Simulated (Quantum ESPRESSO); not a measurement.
# Band extrema and thermoelectric coefficients of Si, part 2 of 5

How do electrons and holes move in Si? Find the band edges, their curvature and the transport coefficients against doping.

Quantum ESPRESSO 7.5; DFT PBEsol, scalar-relativistic, plane waves, GBRV ultrasoft pseudopotentials.

So far, gap on the ground-state mesh (eV): step 2 (a first look on a coarse mesh) 0.594.

## (3) Relaxing the structure

Band edges move by tens of meV for each per cent of volume, so cell and ions are relaxed before anything is read from the bands.

relax.in

```
 &control
    calculation='vc-relax',
    prefix='x',
    outdir='./tmp',
    pseudo_dir='./pseudo',
    tprnfor=.true.,
    tstress=.true.,
    forc_conv_thr=2.0d-05,
    etot_conv_thr=1.0d-07,
    nstep=40,
 /
 &system
    ibrav=0,
    nat=2,
    ntyp=1,
    ecutwfc=40.0,
    ecutrho=240.0,
    occupations='fixed',
    nbnd=6,
 /
 &electrons
    conv_thr=1.0d-11,
    mixing_beta=0.7,
    electron_maxstep=100,
 /
 &ions
 /
 &cell
    press_conv_thr=0.1,
 /
ATOMIC_SPECIES
 Si     28.0850  Si.upf
CELL_PARAMETERS angstrom
     0.000000000    2.715500000    2.715500000
     2.715500000    0.000000000    2.715500000
     2.715500000    2.715500000    0.000000000
ATOMIC_POSITIONS crystal
 Si     0.000000000   0.000000000   0.000000000
 Si     0.250000000   0.250000000   0.250000000
K_POINTS automatic
 10 10 10 0 0 0
```

Command:

```sh
$ OMP_NUM_THREADS=1 mpirun -n 4 pw.x -nk 4 -in relax.in > relax.out
```

What it wrote:

```text
[banner, memory and clock lines left out]
Program PWSCF v.7.5

     Message from routine setup:
     using ibrav=0 with symmetry is DISCOURAGED, use correct ibrav instead

     G-vector sticks info

     bravais-lattice index     =            0
     lattice parameter (alat)  =       7.2571  a.u.
     unit-cell volume          =     270.2564 (a.u.)^3
     number of atoms/cell      =            2
     number of atomic types    =            1
     number of electrons       =         8.00
     number of Kohn-Sham states=            6
     kinetic-energy cutoff     =      40.0000  Ry
     charge density cutoff     =     240.0000  Ry
     scf convergence threshold =      1.0E-11
     mixing beta               =       0.7000
     number of iterations used =            8  plain     mixing
     energy convergence thresh.=      1.0E-07
     force convergence thresh. =      2.0E-05
     press convergence thresh. =      1.0E-01
     Exchange-correlation= SLA  PW   PSX  PSC
                           (   1   4  10   8   0   0   0)
     nstep                     =           40

     celldm(1)=   7.257109  celldm(2)=   0.000000  celldm(3)=   0.000000
     celldm(4)=   0.000000  celldm(5)=   0.000000  celldm(6)=   0.000000

     crystal axes: (cart. coord. in units of alat)
               a(1) = (   0.000000   0.707107   0.707107 )
               a(2) = (   0.707107   0.000000   0.707107 )
               a(3) = (   0.707107   0.707107   0.000000 )

     reciprocal axes: (cart. coord. in units 2 pi/alat)
               b(1) = ( -0.707107  0.707107  0.707107 )
               b(2) = (  0.707107 -0.707107  0.707107 )
               b(3) = (  0.707107  0.707107 -0.707107 )

     PseudoPot. # 1 for Si read from file:
     ./pseudo/Si.upf
     Pseudo is Ultrasoft + core correction, Zval =  4.0
     Using radial grid of  899 points,  6 beta functions with:
                l(1) =   0
                l(2) =   0
                l(3) =   1
                l(4) =   1
                l(5) =   2
                l(6) =   2
     Q(r) pseudized with  8 coefficients,  rinner =    0.900   0.900   0.900
                                                       0.900   0.900

     atomic species   valence    mass     pseudopotential
     Si                4.00    28.08500     Si( 1.00)

     48 Sym. Ops., with inversion, found (24 have fractional translation)

   Cartesian axes

     site n.     atom                  positions (alat units)
         1        Si     tau(   1) = (   0.0000000   0.0000000   0.0000000  )
         2        Si     tau(   2) = (   0.3535534   0.3535534   0.3535534  )

     number of k points=    47
                       cart. coord. in units 2pi/alat
        k(    1) = (   0.0000000   0.0000000   0.0000000), wk =   0.0020000
        k(    2) = (   0.0707107   0.0707107  -0.0707107), wk =   0.0160000
        k(    3) = (   0.1414214   0.1414214  -0.1414214), wk =   0.0160000
        k(    4) = (   0.2121320   0.2121320  -0.2121320), wk =   0.0160000
        k(    5) = (   0.2828427   0.2828427  -0.2828427), wk =   0.0160000
        k(    6) = (  -0.3535534  -0.3535534   0.3535534), wk =   0.0080000
        k(    7) = (   0.1414214  -0.0000000   0.0000000), wk =   0.0120000
        k(    8) = (   0.2121320   0.0707107  -0.0707107), wk =   0.0480000
        k(    9) = (   0.2828427   0.1414214  -0.1414214), wk =   0.0480000
        k(   10) = (   0.3535534   0.2121320  -0.2121320), wk =   0.0480000
        k(   11) = (  -0.2828427  -0.4242641   0.4242641), wk =   0.0480000
        k(   12) = (  -0.2121320  -0.3535534   0.3535534), wk =   0.0480000
        k(   13) = (  -0.1414214  -0.2828427   0.2828427), wk =   0.0480000
        k(   14) = (  -0.0707107  -0.2121320   0.2121320), wk =   0.0480000
        k(   15) = (   0.0000000  -0.1414214   0.1414214), wk =   0.0240000
        k(   16) = (   0.2828427  -0.0000000   0.0000000), wk =   0.0120000
[...]
Dense  grid:    16889 G-vectors     FFT dimensions: (  36,  36,  36)

     Smooth grid:     9257 G-vectors     FFT dimensions: (  32,  32,  32)

     Initial potential from superposition of free atoms

     starting charge       7.9987, renormalised to       8.0000
     Starting wfcs are    8 randomized atomic wfcs

     per-process dynamical memory:    17.1 Mb

     Self-consistent Calculation

     iteration #  1     ecut=    40.00 Ry     beta= 0.70
     Davidson diagonalization with overlap
     ethr =  1.00E-02,  avg # of iterations =  3.0

     Threshold (ethr) on eigenvalues was too large:
     Diagonalizing with lowered threshold

     Davidson diagonalization with overlap
     ethr =  6.38E-04,  avg # of iterations =  1.7

     total energy              =     -19.11702062 Ry
     estimated scf accuracy    <       0.05431514 Ry

     iteration #  2     ecut=    40.00 Ry     beta= 0.70
     Davidson diagonalization with overlap
     ethr =  6.79E-04,  avg # of iterations =  1.1

     total energy              =     -19.11962964 Ry
     estimated scf accuracy    <       0.00186703 Ry

     iteration #  3     ecut=    40.00 Ry     beta= 0.70
     Davidson diagonalization with overlap
     ethr =  2.33E-05,  avg # of iterations =  4.1

     total energy              =     -19.11990722 Ry
     estimated scf accuracy    <       0.00003463 Ry

     iteration #  4     ecut=    40.00 Ry     beta= 0.70
     Davidson diagonalization with overlap
     ethr =  4.33E-07,  avg # of iterations =  4.9

     total energy              =     -19.11994651 Ry
     estimated scf accuracy    <       0.00000032 Ry

     iteration #  5     ecut=    40.00 Ry     beta= 0.70
     Davidson diagonalization with overlap
     ethr =  3.99E-09,  avg # of iterations =  3.9

     total energy              =     -19.11994700 Ry
     estimated scf accuracy    <       0.00000002 Ry

     iteration #  6     ecut=    40.00 Ry     beta= 0.70
     Davidson diagonalization with overlap
     ethr =  3.09E-10,  avg # of iterations =  2.0

     total energy              =     -19.11994701 Ry
     estimated scf accuracy    <          1.8E-10 Ry

     iteration #  7     ecut=    40.00 Ry     beta= 0.70
     Davidson diagonalization with overlap
     ethr =  2.22E-12,  avg # of iterations =  4.2

     total energy              =     -19.11994701 Ry
     estimated scf accuracy    <          1.2E-11 Ry

     iteration #  8     ecut=    40.00 Ry     beta= 0.70
     Davidson diagonalization with overlap
     ethr =  1.48E-13,  avg # of iterations =  2.9

     End of self-consistent calculation

          k = 0.0000 0.0000 0.0000 (  1139 PWs)   bands (ev):

    -5.8408   6.1459   6.1459   6.1459   8.6668   8.6668

[...]
b(1) = ( -0.706961  0.706961  0.706961 )
               b(2) = (  0.706961 -0.706961  0.706961 )
               b(3) = (  0.706961  0.706961 -0.706961 )

     PseudoPot. # 1 for Si read from file:
     ./pseudo/Si.upf
     Pseudo is Ultrasoft + core correction, Zval =  4.0
     Using radial grid of  899 points,  6 beta functions with:
                l(1) =   0
                l(2) =   0
                l(3) =   1
                l(4) =   1
                l(5) =   2
                l(6) =   2
     Q(r) pseudized with  8 coefficients,  rinner =    0.900   0.900   0.900
                                                       0.900   0.900

     atomic species   valence    mass     pseudopotential
     Si                4.00    28.08500     Si( 1.00)

     48 Sym. Ops., with inversion, found (24 have fractional translation)

   Cartesian axes

     site n.     atom                  positions (alat units)
         1        Si     tau(   1) = (   0.0000000  -0.0000000  -0.0000000  )
         2        Si     tau(   2) = (   0.3536263   0.3536263   0.3536263  )

     number of k points=    47
                       cart. coord. in units 2pi/alat
[...]
k(   40) = (   0.0000000  -0.2827844   0.4241766), wk =   0.0480000
        k(   41) = (  -0.1413922  -0.5655687   0.7069609), wk =   0.0480000
        k(   42) = (  -0.0706961  -0.4948726   0.6362648), wk =   0.0960000
        k(   43) = (  -0.0000000  -0.4241766   0.5655687), wk =   0.0480000
        k(   44) = (  -0.7069609   0.1413922   0.0000000), wk =   0.0240000
        k(   45) = (  -0.1413922  -0.4241766   0.7069609), wk =   0.0480000
        k(   46) = (  -0.0706961  -0.3534805   0.6362648), wk =   0.0480000
        k(   47) = (  -0.7069609   0.2827844   0.0000000), wk =   0.0240000

     Dense  grid:    16889 G-vectors     FFT dimensions: (  36,  36,  36)

     Smooth grid:     9305 G-vectors     FFT dimensions: (  32,  32,  32)

     Initial potential from superposition of free atoms

     starting charge       7.9987, renormalised to       8.0000
     Starting wfcs are    8 randomized atomic wfcs

     per-process dynamical memory:    30.6 Mb

     Self-consistent Calculation

     iteration #  1     ecut=    40.00 Ry     beta= 0.70
[...]
total energy              =     -19.11711147 Ry
     estimated scf accuracy    <       0.05521620 Ry

     iteration #  2     ecut=    40.00 Ry     beta= 0.70
     Davidson diagonalization with overlap
     ethr =  6.90E-04,  avg # of iterations =  1.0

     total energy              =     -19.11973157 Ry
     estimated scf accuracy    <       0.00178985 Ry

     iteration #  3     ecut=    40.00 Ry     beta= 0.70
     Davidson diagonalization with overlap
     ethr =  2.24E-05,  avg # of iterations =  2.0

     total energy              =     -19.11993876 Ry
     estimated scf accuracy    <       0.00002908 Ry

     iteration #  4     ecut=    40.00 Ry     beta= 0.70
     Davidson diagonalization with overlap
     ethr =  3.63E-07,  avg # of iterations =  2.9

     total energy              =     -19.11994706 Ry
     estimated scf accuracy    <       0.00000026 Ry

     iteration #  5     ecut=    40.00 Ry     beta= 0.70
     Davidson diagonalization with overlap
     ethr =  3.26E-09,  avg # of iterations =  4.2

     total energy              =     -19.11994742 Ry
     estimated scf accuracy    <          8.8E-09 Ry

     iteration #  6     ecut=    40.00 Ry     beta= 0.70
     Davidson diagonalization with overlap
     ethr =  1.10E-10,  avg # of iterations =  3.6

     total energy              =     -19.11994742 Ry
     estimated scf accuracy    <          9.8E-11 Ry

     iteration #  7     ecut=    40.00 Ry     beta= 0.70
     Davidson diagonalization with overlap
     ethr =  1.23E-12,  avg # of iterations =  3.6

     total energy              =     -19.11994742 Ry
     estimated scf accuracy    <          6.6E-12 Ry

     iteration #  8     ecut=    40.00 Ry     beta= 0.70
     Davidson diagonalization with overlap
     ethr =  1.00E-13,  avg # of iterations =  2.5

     total energy              =     -19.11994742 Ry
     estimated scf accuracy    <          3.4E-13 Ry

     iteration #  9     ecut=    40.00 Ry     beta= 0.70
     Davidson diagonalization with overlap
     ethr =  1.00E-13,  avg # of iterations =  1.0

     End of self-consistent calculation

          k = 0.0000 0.0000 0.0000 (  1139 PWs)   bands (ev):

[...]
k = 0.1414-0.0000 0.0000 (  1171 PWs)   bands (ev):

[...]
k = 0.3535 0.2121-0.2121 (  1150 PWs)   bands (ev):

[...]
k = 0.0000-0.1414 0.1414 (  1165 PWs)   bands (ev):

[...]
k = 0.2828-0.0000 0.0000 (  1170 PWs)   bands (ev):

[...]
k = 0.3535 0.0707-0.0707 (  1154 PWs)   bands (ev):

[...]
k = 0.4242 0.1414-0.1414 (  1156 PWs)   bands (ev):

[...]
k = 0.0000-0.2828 0.2828 (  1159 PWs)   bands (ev):

[...]
k = 0.4242 0.0000-0.0000 (  1166 PWs)   bands (ev):

[...]
k = 0.4949 0.0707-0.0707 (  1149 PWs)   bands (ev):

[...]
k = 0.5656-0.0000 0.0000 (  1154 PWs)   bands (ev):

[...]
k = 0.0000-0.5656 0.5656 (  1152 PWs)   bands (ev):

[...]
k = 0.2828 0.1414-0.0000 (  1154 PWs)   bands (ev):

[...]
k = 0.3535 0.2121-0.0707 (  1152 PWs)   bands (ev):

[...]
k = 0.4242 0.1414-0.0000 (  1152 PWs)   bands (ev):

[...]
k =-0.2121-0.4949 0.6363 (  1158 PWs)   bands (ev):

[...]
k =-0.1414-0.4242 0.5656 (  1158 PWs)   bands (ev):

[...]
k =-0.0707-0.3535 0.4949 (  1156 PWs)   bands (ev):

[...]
k = 0.0000-0.2828 0.4242 (  1149 PWs)   bands (ev):

[...]
k =-0.1414-0.5656 0.7070 (  1162 PWs)   bands (ev):

[...]
k =-0.0707-0.4949 0.6363 (  1153 PWs)   bands (ev):

[...]
k =-0.0000-0.4242 0.5656 (  1153 PWs)   bands (ev):

    -2.2636  -0.8814   1.7478   3.3970   8.2146  11.1670

          k =-0.7070 0.1414 0.0000 (  1156 PWs)   bands (ev):

    -1.6330  -1.6330   2.8438   2.8438   7.6068   7.6068

          k =-0.1414-0.4242 0.7070 (  1151 PWs)   bands (ev):

    -2.6795  -0.4282   2.1111   3.1101   9.4598   9.8167

          k =-0.0707-0.3535 0.6363 (  1162 PWs)   bands (ev):

    -2.1644  -0.9393   1.9509   2.8552   9.7225  10.0599

          k =-0.7070 0.2828 0.0000 (  1160 PWs)   bands (ev):

    -1.5362  -1.5362   2.3170   2.3170   9.4880   9.4880

     highest occupied, lowest unoccupied level (ev):     6.1395    6.6156

!    total energy              =     -19.11994742 Ry
     estimated scf accuracy    <          2.0E-14 Ry

     The total energy is the sum of the following terms:
     one-electron contribution =       5.10353845 Ry
     hartree contribution      =       1.09525734 Ry
     xc contribution           =      -8.52635733 Ry
     ewald contribution        =     -16.79238589 Ry

     convergence has been achieved in   9 iterations

     Forces acting on atoms (cartesian axes, Ry/au):

     atom    1 type  1   force =     0.00000000    0.00000000   -0.00000000
     atom    2 type  1   force =    -0.00000000   -0.00000000   -0.00000000

     Total force =     0.000000     Total SCF correction =     0.000000

     Computing stress (Cartesian axis) and pressure

          total   stress  (Ry/bohr**3)                   (kbar)     P=        0.00
   0.00000000  -0.00000000  -0.00000000            0.00       -0.00       -0.00
   0.00000000   0.00000000   0.00000000            0.00        0.00        0.00
  -0.00000000   0.00000000   0.00000000           -0.00        0.00        0.00

     XML data file, charge density, pseudopotentials, collected wavefunctions
```

Run time: 6.8 s. Hardware: 4 MPI ranks of Arm Neoverse V1, shared host; peak memory 0.08 GiB.

Little changed from the start: no atom moved by 0.005 Å and no cell edge by 0.1 %.

This step gave:

| Item | Value |
| --- | --- |
| free energy | -260.1401 eV |
| energy per atom | -130.0701 eV |
| volume per atom | 20.04 Å³ |
| pressure | 0 GPa |
| gap on the ground-state mesh | 0.4761 eV |

[end of part 2 of 5]

[Launcher and loader lines and one remark on files are left out of these logs.]

[Logs are printed without paths, hosts, clocks, repeated set-up lines and the standing remarks that a program may print on its own settings, such as how far it seeks lower states.]

[Hosts, paths, dates, database ids (printed as entryN), source tags and the programs' standing remarks are cut or masked in the printed files.]
